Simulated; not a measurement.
# Scatterers in a linear Nb chain, part 2 of 4

Wanted: T(E), conductance and thermopower of the chain with each of a few defects.

DFT PBE, plane waves, PAW; relaxation of a chain's period (the session's first sound run).

So far. Step 2 (Relaxing the period): The cell's length comes to 2.300 Å with no moment. That is -25 % against the start, more than a small adjustment.

**3. The wire at its relaxed period**

This step: DFT PBE, plane waves, PAW; channels and complex bands of a perfect chain.

At the relaxed period the Bloch states of the perfect chain are found at each energy: those that move forward count the open channels, and those that decay describe how a disturbance dies away inside the wire itself. An energy step of 0.035 eV is under the 0.039 eV that the program asks for its thermal average at 300 K.

Input file input.yaml:

```yaml
crystal:
  lattice:
    - [7.5, 0.0, 0.0]
    - [0.0, 7.5, 0.0]
    - [0.0, 0.0, 2.2997943967]
  atoms:
    - { symbol: Nb, position: [0.5, 0.5, 0.0] }
kpoints:
  mp_grid: { grid: [1, 1, 35] }
scf:
  occupations: { method: fermi_dirac, width: 0.05 }
hamiltonian:
  xc: pbe
output:
  transmission:
    e_range: [-2, 2]
    de: 0.035
    kmesh: [1, 1]
    reduced_basis: true
    leads: [[0, 0]]
```

Run with:

```bash
> dft run input.yaml --threads 4 --pin off --max-ram 8192MiB --backend cpu --events-out ev --progress --plain --runs-dir out
```

Numbers of over 12 decimals in the logs are rounded to 6 here.

The program printed:

```text
[...]
Crystal: 1 atoms, lattice volume = 129.363 Å³
Basis set: ecut = 420 eV, 2527 PW (Γ)
Bands: 11, of which v1, the nominal top of the filled ones, is band 7 counted from 1 (6 counted from 0)
Symmetry: 16 space group operations
[...]
k-points: 18 of 35
[...]
SCF iter   1: F=—  HF=-4547.954100 eV  |F-HF|=—  |Δ(HF+E_count)|=         —  Δρ=7.67e-3  dr2=9.90e-2  ethr=1.77e-3  ⟨swp⟩=6.4  Hψ=1249  notcnv=0
[...]
SCF iter   7: F=-4547.950668 eV  HF=-4547.950668 eV  |F-HF|=5.00e-9  |Δ(HF+E_count)|=   1.47e-7  Δρ=1.62e-6  dr2=2.95e-9  ethr=7.69e-10  ⟨swp⟩=5.0  Hψ=824  notcnv=0
SCF 1 converged in 7 iterations: F = -4547.950668 eV  dr2 = 2.95e-9
[...]
transmission: 3 of 18 steps passed
transmission: 6 of 18 steps passed
[...]
transmission: 18 of 18 steps passed
SCF converged after 7 iterations
Free energy (F): -4547.950668 eV
[...]
Internal energy: -4547.934961 eV  (E = F + TS)
E sigma→0 (E₀):  -4547.942814 eV
Entropy (-TS):   -0.015707 eV (-15.707 meV/atom)
Fermi energy:    -0.999406 eV
[...]
--- Band table (eV; the first three rows and the last of 18) ---
  k-point 0: bands = [... 3 lower, -29.4560, -4.2029, -2.4987, -1.4541, -1.4064, 1.0347, 1.0347, 3.0147]
  k-point 1: bands = [... 3 lower, -29.5017, -4.1160, -2.4772, -1.4386, -1.3911, 1.0251, 1.0251, 3.0376]
  k-point 2: bands = [... 3 lower, -29.6363, -3.8586, -2.4127, -1.3923, -1.3456, 0.9897, 0.9897, 3.1061]
  k-point 17: bands = [... 3 lower, -31.4933, -3.7359, -3.7359, 1.0767, 1.0829, 2.4012, 4.8206, 8.1234]
--- Transmission ---
  basis      : 497 plane waves across, 3 finite elements along
  points     : 1, standing for a mesh of 1 x 1
  filling    : by the input's occupations and mesh, since the crystals that have channels conduct as metals do. If one of these is a semiconductor, that mesh has misplaced its level
  energies   : 115 from -2.000000 to 1.990000 eV about the Fermi level, 0.035000 eV apart; the leads are filled to 0.000000 eV, and channels, transmission and decay are at -0.005000 eV
  crystal 0  : Nb1, at the sites [0, 0], period 2.2998 Å: whole cells are its period
    offset         : up to 0.0000 Å between an atom of the period and one for which it stands
    filled         : 9.5 meV over the level at which it is neutral
    channels       : 6.000000e0 a spin
    conductance    : 8.2646e14 S/m² at 300 K; may be off by some 0.0 % by where its bands' edges are placed, 0.0 % from the distance to neutral
```

It took 5.9 s on 4 threads of Intel Xeon Platinum 8375C at 2.90GHz (Ice Lake), shared host; peak memory 0.53 GiB.

The column dr2 measures how far the density is from self-consistency, as an energy; F and HF (Harris–Foulkes) agree once it is small.

This step gave:

* energy at zero smearing: -4547.9428 eV
* channels at the energy nearest the Fermi level, one spin: 6
* conductance of the lead as this run defines it: 6.000 G₀
* band gap: 0 eV

Table of open channels of the lead, one spin by energy, zero at the Fermi level:

```tsv
energy (eV)	open channels of the lead, one spin
-2.000	3
-1.895	3
-1.790	3
-1.685	3
-1.615	3
-1.510	3
-1.405	4
-1.300	4
-1.195	4
-1.090	4
-0.985	4
-0.915	4
-0.810	4
-0.705	4
-0.600	4
-0.495	4
-0.390	6
-0.285	6
-0.215	6
-0.110	6
-0.005	6
0.100	6
0.205	6
0.310	6
0.415	6
0.485	6
0.590	6
0.695	6
0.800	6
0.905	6
1.010	6
1.115	6
1.185	6
1.290	6
1.395	6
1.500	6
1.605	6
1.710	6
1.815	6
1.885	6
```

The slowest values at each energy, most degenerate partners merged, listed up to 1.5 1/Å. The Im kz of the slowest decaying states by energy, zero at the Fermi level:

```tsv
energy (eV)	decay 1 (Å⁻¹)	decay 2 (Å⁻¹)	decay 3 (Å⁻¹)	decay 4 (Å⁻¹)
-2.000	0.377	0.749	0.765	1.16
-1.790	0.287	0.699	0.716	1.14
-1.615	0.181	0.654	0.672	1.12
-1.405	0.595	0.613	1.09	1.20
-1.195	0.528	0.548	1.06	1.18
-0.985	0.449	0.472	1.04	1.16
-0.810	0.369	0.396	1.01	1.14
-0.600	0.238	0.276	0.982	1.11
-0.390	0.952	1.09	1.24	1.39
-0.215	0.926	1.06	1.22	1.37
-0.005	0.894	1.04	1.19	1.35
0.205	0.860	1.01	1.17	1.33
0.415	0.824	0.981	1.14	1.31
0.590	0.793	0.957	1.12	1.29
0.800	0.753	0.927	1.09	1.27
1.010	0.71	0.897	1.07	1.25
1.185	0.671	0.870	1.04	1.23
1.395	0.619	0.837	1.01	1.21
1.605	0.559	0.803	0.985	1.19
1.815	0.483	0.767	0.955	1.16
```

By hand: the program gives 8.2646 × 10^14 S/m² over the cell's cross-section of 56.25 Å² = 5.625 × 10^-19 m², so one cell conducts 4.649 × 10^-4 S. Divided by G0 = 2e²/h = 7.748 × 10^-5 S this is 6.00 G0, a resistance of 2.15 kΩ.

At the computed energy nearest the Fermi level there are 6 channels a spin, and the thermal average gives 6.00 G₀.

**4. Relaxing the junction, 13 atoms, defect H set into the chain**

This step: DFT PBE, plane waves, PAW; relaxation of a junction in a chain, ends held.

System of this step: linear Nb chain, H set into the chain. The cell holds 13 atoms: 12 Nb and 1 H. Its edges and angles: a = 7.500 Å, b = 7.500 Å, c = 28.252 Å, α = 90.0°, β = 90.0°, γ = 90.0°. Regions: held atoms, 7 atoms (7 Nb); free atoms, 6 atoms (5 Nb and 1 H). Vacuum lies along a and b. The structure's axis is c.

6 atoms at the defect are free to relax, while 7 stay where the perfect chain has them, so that the ends still repeat as a lead.

Input file input.yaml:

```yaml
crystal:
  lattice:
    - [7.5, 0.0, 0.0]
    - [0.0, 7.5, 0.0]
    - [0.0, 0.0, 28.2521327604]
  atoms:
    - { symbol: Nb, position: [0.5, 0.5, 0.0] }
    - { symbol: Nb, position: [0.5, 0.5, 0.081402506] }
    - { symbol: Nb, position: [0.5, 0.5, 0.162805011] }
    - { symbol: Nb, position: [0.5, 0.5, 0.244207517] }
    - { symbol: Nb, position: [0.5, 0.5, 0.325610023] }
    - { symbol: Nb, position: [0.5, 0.5, 0.407012528] }
    - { symbol: Nb, position: [0.5, 0.5, 0.488415034] }
    - { symbol: Nb, position: [0.5, 0.5, 0.592987472] }
    - { symbol: Nb, position: [0.5, 0.5, 0.674389977] }
    - { symbol: Nb, position: [0.5, 0.5, 0.755792483] }
    - { symbol: Nb, position: [0.5, 0.5, 0.837194989] }
    - { symbol: Nb, position: [0.5, 0.5, 0.918597494] }
    - { symbol: H, position: [0.5, 0.5, 0.553985305] }
kpoints:
  mp_grid: { grid: [1, 1, 3] }
scf:
  occupations: { method: fermi_dirac, width: 0.05 }
hamiltonian:
  xc: pbe
relax:
  constraints: [{ sites: [0, 1, 2, 3, 9, 10, 11] }]
  f_tol: 0.03
  max_steps: 40
```

The program printed:

```text
[...]
Crystal: 13 atoms, lattice volume = 1589.182 Å³
Basis set: ecut = 420 eV, 31095 PW (Γ), exchange–correlation on 108×108×384 points (8 copies of the dense FFT grid, shifted against one another)
Bands: 95, of which v1, the nominal top of the filled ones, is band 79 counted from 1 (78 counted from 0)
Symmetry: 8 space group operations
[...]
k-points: 2 of 3 (time reversal used)
[...]
SCF iter   1: F=—  HF=-54595.975464 eV  |F-HF|=—  |Δ(HF+E_count)|=         —  Δρ=5.46e-2  dr2=4.31e2  ethr=1.77e-3  ⟨swp⟩=16.0  Hψ=855  notcnv=0
[...]
SCF iter  13: F=-54584.075180 eV  HF=-54584.075183 eV  |F-HF|=3.58e-6  |Δ(HF+E_count)|=   2.97e-6  Δρ=8.25e-6  dr2=4.61e-6  ethr=1.43e-8  ⟨swp⟩=6.0  Hψ=664  notcnv=0
SCF 1 converged in 13 iterations: F = -54584.075180 eV  dr2 = 4.61e-6
[...]
relax step   1: F+E_penalty+E_count = -54584.07517965 eV  Δ(F+E_penalty+E_count) = +0.000e0 eV  max|allowed force component| = 3.015e1 eV/Å  Δτ_max = 0.0000 Å  (13 SCF iters, dr2 threshold 2.25e-5 eV, accepted)
[...]
SCF iter   1: F=—  HF=-54590.036437 eV  |F-HF|=—  |Δ(HF+E_count)|=         —  Δρ=1.37e-2  dr2=9.48e0  ethr=3.10e-3  ⟨swp⟩=10.5  Hψ=669  notcnv=0
[...]
SCF iter   8: F=-54589.473233 eV  HF=-54589.473243 eV  |F-HF|=9.50e-6  |Δ(HF+E_count)|=   7.27e-8  Δρ=1.65e-5  dr2=1.43e-5  ethr=6.37e-8  ⟨swp⟩=3.0  Hψ=637  notcnv=0
SCF 2 converged in 8 iterations: F = -54589.473233 eV  dr2 = 1.43e-5
[...]
relax step   2: F+E_penalty+E_count = -54589.47323336 eV  Δ(F+E_penalty+E_count) = -5.398e0 eV  max|allowed force component| = 1.041e1 eV/Å  Δτ_max = 0.1999 Å  (8 SCF iters, dr2 threshold 1.00e-4 eV, accepted)
SCF iter   1: F=—  HF=-54593.770573 eV  |F-HF|=—  |Δ(HF+E_count)|=         —  Δρ=2.27e-2  dr2=5.18e1  ethr=3.10e-3  ⟨swp⟩=7.0  Hψ=755  notcnv=0
[...]
SCF iter  12: F=-54590.467283 eV  HF=-54590.467363 eV  |F-HF|=8.05e-5  |Δ(HF+E_count)|=   1.56e-6  Δρ=4.31e-5  dr2=9.58e-5  ethr=6.37e-8  ⟨swp⟩=4.0  Hψ=608  notcnv=0
SCF 3 converged in 12 iterations: F = -54590.467283 eV  dr2 = 9.58e-5
[...]
relax step   3: F+E_penalty+E_count = -54590.46728258 eV  Δ(F+E_penalty+E_count) = -9.940e-1 eV  max|allowed force component| = 1.048e1 eV/Å  Δτ_max = 0.1940 Å  (12 SCF iters, dr2 threshold 1.00e-4 eV, accepted)
[...]
relax step   4: F+E_penalty+E_count = -54591.53029095 eV  Δ(F+E_penalty+E_count) = -1.063e0 eV  max|allowed force component| = 1.725e0 eV/Å  Δτ_max = 0.1945 Å  (10 SCF iters, dr2 threshold 1.00e-4 eV, accepted)
[...]
relax step   5: F+E_penalty+E_count = -54591.59561520 eV  Δ(F+E_penalty+E_count) = -6.532e-2 eV  max|allowed force component| = 5.967e-1 eV/Å  Δτ_max = 0.1396 Å  (9 SCF iters, dr2 threshold 1.00e-4 eV, accepted)
[...]
relax step   6: F+E_penalty+E_count = -54591.63044292 eV  Δ(F+E_penalty+E_count) = -3.483e-2 eV  max|allowed force component| = 6.851e-2 eV/Å  Δτ_max = 0.0721 Å  (9 SCF iters, dr2 threshold 2.23e-5 eV, accepted)
[...]
relax step   7: F+E_penalty+E_count = -54591.63099328 eV  Δ(F+E_penalty+E_count) = -5.504e-4 eV  max|allowed force component| = 5.411e-2 eV/Å  Δτ_max = 0.0166 Å  (10 SCF iters, accepted)
SCF iter   1: F=—  HF=-54591.632678 eV  |F-HF|=—  |Δ(HF+E_count)|=         —  Δρ=4.45e-4  dr2=1.24e-2  ethr=6.00e-5  ⟨swp⟩=2.0  Hψ=238  notcnv=0
[...]
SCF iter   9: F=-54591.631136 eV  HF=-54591.631136 eV  |F-HF|=5.31e-8  |Δ(HF+E_count)|=   3.18e-9  Δρ=1.02e-6  dr2=6.37e-8  ethr=6.37e-11  ⟨swp⟩=5.5  Hψ=624  notcnv=0
SCF 8 converged in 9 iterations: F = -54591.631136 eV  dr2 = 6.37e-8
relax step   8: F+E_penalty+E_count = -54591.63113579 eV  Δ(F+E_penalty+E_count) = -1.425e-4 eV  max|allowed force component| = 2.372e-3 eV/Å  Δτ_max = 0.0053 Å  (9 SCF iters, accepted)
SCF converged after 9 iterations
Free energy (F): -54591.631136 eV
[...]
Internal energy: -54591.365975 eV  (E = F + TS)
E sigma→0 (E₀):  -54591.498555 eV
Entropy (-TS):   -0.265161 eV (-20.397 meV/atom)
Fermi energy:    -0.976628 eV
[...]
--- Forces (eV/Å), atoms counted from 1 ---
  atom   1  Nb     0.00000000     0.00000000    -1.87700663
  atom   2  Nb    -0.00000000     0.00000000     2.17854323
  atom   3  Nb     0.00000000     0.00000000    -3.58953017
  atom   4  Nb     0.00000000     0.00000000     0.44649851
  atom   5  Nb     0.00000000     0.00000000     0.00113072
  atom   6  Nb     0.00000000     0.00000000     0.00014731
  atom   7  Nb    -0.00000000     0.00000000    -0.00121206
  atom   8  Nb    -0.00000000     0.00000000    -0.00065894
  atom   9  Nb    -0.00000000     0.00000000     0.00117059
  atom  10  Nb    -0.00000000     0.00000000     3.69809183
  atom  11  Nb    -0.00000000     0.00000000    -3.00987636
  atom  12  Nb     0.00000000     0.00000000     2.15502488
  atom  13  H     -0.00000000     0.00000000    -0.00237234
  max |Σ_I F_I| component: 4.94e-5 eV/Å
--- Relaxed structure (8 steps of the walk, 8 accepted, 0 SCFs on fresh bases) ---
  F+E_penalty+E_count = -54591.63113579 eV   max|allowed force component| = 2.372e-3 eV/Å
  atoms:
    - { symbol: Nb, position: [0.5, 0.5, 0.0] }
    - { symbol: Nb, position: [0.5, 0.5, 0.081402506] }
    - { symbol: Nb, position: [0.5, 0.5, 0.162805011] }
    - { symbol: Nb, position: [0.5, 0.5, 0.244207517] }
    - { symbol: Nb, position: [0.5, 0.5, 0.316901] }
    - { symbol: Nb, position: [0.5, 0.5, 0.406779] }
    - { symbol: Nb, position: [0.5, 0.5, 0.477215] }
    - { symbol: Nb, position: [0.5, 0.5, 0.599068] }
    - { symbol: Nb, position: [0.5, 0.5, 0.669874] }
    - { symbol: Nb, position: [0.5, 0.5, 0.755792] }
    - { symbol: Nb, position: [0.5, 0.5, 0.837194989] }
    - { symbol: Nb, position: [0.5, 0.5, 0.918597494] }
    - { symbol: H, position: [0.5, 0.5, 0.538150] }
```

The job ended after 45 s (4 threads; peak memory 1.7 GiB).

Step by step:

```tsv
step	energy less that of the first step (eV)	largest force component (eV/Å)
1	0.0000	30.1542
2	-5.3981	10.4142
3	-6.3921	10.4815
4	-7.4551	1.7255
5	-7.5204	0.5967
6	-7.5553	0.0685
7	-7.5558	0.0541
8	-7.5560	0.0024
```

Forces are held to the 8 operations that the run works with; a distortion that breaks them can't arise in this run.

The atoms that moved most (Å):

```tsv
atom	dx	dy	dz	length
H13	0.000	0.000	-0.447	0.447
Nb7	0.000	0.000	-0.316	0.316
Nb5	0.000	0.000	-0.246	0.246
Nb8	0.000	0.000	0.172	0.172
Nb9	0.000	0.000	-0.128	0.128
Nb6	0.000	0.000	-0.007	0.007
```

This step gave:

```
energy at zero smearing : -54591.4986 eV
```

The largest force component on a free atom ends at 0.002 eV/Å, under the limit of 0.03. H ends nearest to Nb at 1.72 Å and Nb at 1.72 Å.

(Continued in part 3 of 4.)

[Logs are printed without paths, hosts, clocks, repeated set-up lines and the standing remarks that a program may print on its own settings, such as how far it seeks lower states.]

[Hosts, paths, dates, database ids (printed as entryN), source tags and the programs' standing remarks are cut or masked in the printed files.]
